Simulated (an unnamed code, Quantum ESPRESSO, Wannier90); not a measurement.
# straight Re chain, spacing 2.25 Å: Wannier functions and conductance, part 2 of 6

Wanted: localised orbitals and the quantum conductance of this wire: straight Re chain, spacing 2.25 Å.

Quantum ESPRESSO 7.5 and Wannier90 3.1.0; plane-wave DFT, PBEsol, GBRV ultrasoft pseudopotentials; cross-check by the unnamed code with PAW datasets.

So far. Step 2 (Ground state): The run needed 12 iterations to bring the estimated error under 1e-07 Ry.

## (6) Wannier functions and transport, with dis_win_max − E_F = 9.0

Level of this step: maximally localised Wannier functions and ballistic conductance; plane-wave DFT, PBEsol, GBRV ultrasoft pseudopotentials (Wannier90).

Contents of wan_try.win:

```
num_wann = 9
num_bands = 36
num_iter = 200
num_print_cycles = 20
conv_tol = 1e-8
conv_window = 5
guiding_centres = true
dis_num_iter = 1500
dis_conv_tol = 1e-8
dis_win_min = -13.0516
dis_win_max = 6.9484
dis_froz_max = -0.5516
search_shells = 120
fermi_energy = -2.0516

transport = true
transport_mode = bulk
one_dim_axis = z
dist_cutoff = 17.9
dist_cutoff_mode = one_dim
tran_win_min = -4.0
tran_win_max = 2.0
tran_energy_step = 0.02

bands_plot = true
bands_num_points = 96
begin kpoint_path
G 0.0 0.0 0.0 Z 0.0 0.0 0.5
end kpoint_path

begin projections
Re:s;p;d
end projections

begin unit_cell_cart
ang
  8.0000000000 0.0000000000 0.0000000000
  0.0000000000 8.0000000000 0.0000000000
  0.0000000000 0.0000000000 2.2500000000
end unit_cell_cart

begin atoms_frac
  Re 0.0000000000 0.0000000000 0.0000000000
end atoms_frac

mp_grid = 1 1 16
begin kpoints
  0.0 0.0 0.0000000000
  0.0 0.0 0.0625000000
  0.0 0.0 0.1250000000
  0.0 0.0 0.1875000000
  0.0 0.0 0.2500000000
  0.0 0.0 0.3125000000
  0.0 0.0 0.3750000000
  0.0 0.0 0.4375000000
  0.0 0.0 0.5000000000
  0.0 0.0 0.5625000000
  0.0 0.0 0.6250000000
  0.0 0.0 0.6875000000
  0.0 0.0 0.7500000000
  0.0 0.0 0.8125000000
  0.0 0.0 0.8750000000
  0.0 0.0 0.9375000000
end kpoints
```

Launch:

```console
> OMP_NUM_THREADS=1 wannier90.x wan_try > wan_try.run.log
```

Output:

```text
+---------------------------------------------------+
             |                                                   |
             |                   WANNIER90                       |
             |                                                   |
             +---------------------------------------------------+
             |                                                   |
             |        Welcome to the Maximally-Localized         |
             |        Generalized Wannier Functions code         |
[...]
|  Wannier90 Developer Group:                       |
             |    Giovanni Pizzi    (EPFL)                       |
             |    Valerio Vitale    (Cambridge)                  |
             |    David Vanderbilt  (Rutgers University)         |
             |    Nicola Marzari    (EPFL)                       |
             |    Ivo Souza         (Universidad del Pais Vasco) |
             |    Arash A. Mostofi  (Imperial College London)    |
             |    Jonathan R. Yates (University of Oxford)       |
[...]
|  For the full list of Wannier90 3.x authors,      |
             |  please check the code documentation and the      |
             |  README on the GitHub page of the code            |
[...]
|  Please cite                                      |
[...]
|  [ref] "Wannier90 as a community code:            |
             |        new features and applications",            |
             |        G. Pizzi et al., J. Phys. Cond. Matt. 32,  |
             |        165902 (2020).                             |
[...]
|  in any publications arising from the use of      |
             |  this code. For the method please cite            |
[...]
|  [ref] "Maximally Localized Generalised Wannier   |
             |         Functions for Composite Energy Bands"     |
             |         N. Marzari and D. Vanderbilt              |
             |         Phys. Rev. B 56 12847 (1997)              |
[...]
|  [ref] "Maximally Localized Wannier Functions     |
             |         for Entangled Energy Bands"               |
             |         I. Souza, N. Marzari and D. Vanderbilt    |
             |         Phys. Rev. B 65 035109 (2001)             |
[...]
| Copyright (c) 1996-2020                           |
             |        The Wannier90 Developer Group and          |
             |        individual contributors                    |
[...]
|      Release: 3.1.0        5th March    2020      |
[...]
| This program is free software; you can            |
[...]
|                        Shell   # Nearest-Neighbours                        |
 |                        -----   --------------------                        |
 |                          1               2                                 |
 |                          5               4                                 |
[...]
| Completeness relation is fully satisfied [Eq. (B1), PRB 56, 12847 (1997)]  |
[...]
|                  b_k Vectors (Ang^-1) and Weights (Ang^2)                  |
 |                  ----------------------------------------                  |
 |            No.         b_k(x)      b_k(y)      b_k(z)        w_b           |
 |            ---        --------------------------------     --------        |
 |             1         0.000000    0.000000    0.174533    16.414032        |
 |             2         0.000000    0.000000   -0.174533    16.414032        |
 |             3         0.785398    0.000000    0.000000     0.810569        |
 |             4         0.000000    0.785398    0.000000     0.810569        |
 |             5         0.000000   -0.785398    0.000000     0.810569        |
 |             6        -0.785398    0.000000    0.000000     0.810569        |
[...]
|                           b_k Directions (Ang^-1)                          |
 |                           -----------------------                          |
 |            No.           x           y           z                         |
 |            ---        --------------------------------                     |
 |             1         0.000000    0.000000    0.174533                     |
 |             2         0.785398    0.000000    0.000000                     |
 |             3         0.000000    0.785398    0.000000                     |
[...]
 *============================================================================*

 Starting a new Wannier90 calculation ...

 Reading overlaps from wan_try.mmn

 Reading projections from wan_try.amn

 *------------------------------- DISENTANGLE --------------------------------*
 +----------------------------------------------------------------------------+
 |                              Energy  Windows                               |
 |                              ---------------                               |
 |                   Outer:  -13.05160  to    6.94840  (eV)                   |
 |                   Inner:  -13.05160  to   -0.55160  (eV)                   |
 +----------------------------------------------------------------------------+
 Error at k-point    8 ndimwin  6 num_wann  9
 Exiting.......
 dis_windows: Energy window contains fewer states than number of target WFs
[the rest left out]
[key lines of the parts left out:]
|  Fermi energy (eV)                         :            -2.052             |
```

The program refused the input before any cycle.

The fault put into the input: an outer window with fewer states than Wannier functions at some k (dis_win_max − E_F = 9.0).

The outer window must hold at least num_wann states at every k: widen it, with enough bands computed to fill it.

[end of part 2 of 6]

[Logs are printed without paths, hosts, clocks, repeated set-up lines and the standing remarks that a program may print on its own settings, such as how far it seeks lower states.]

[Hosts, paths, dates, database ids (printed as entryN), source tags and the programs' standing remarks are cut or masked in the printed files.]

[Maps of the electrostatic potential energy from the unnamed code leave out the sawtooth potential of an applied field or a dipole correction, so their vacuum need not be flat; planar profiles and work functions include it.]
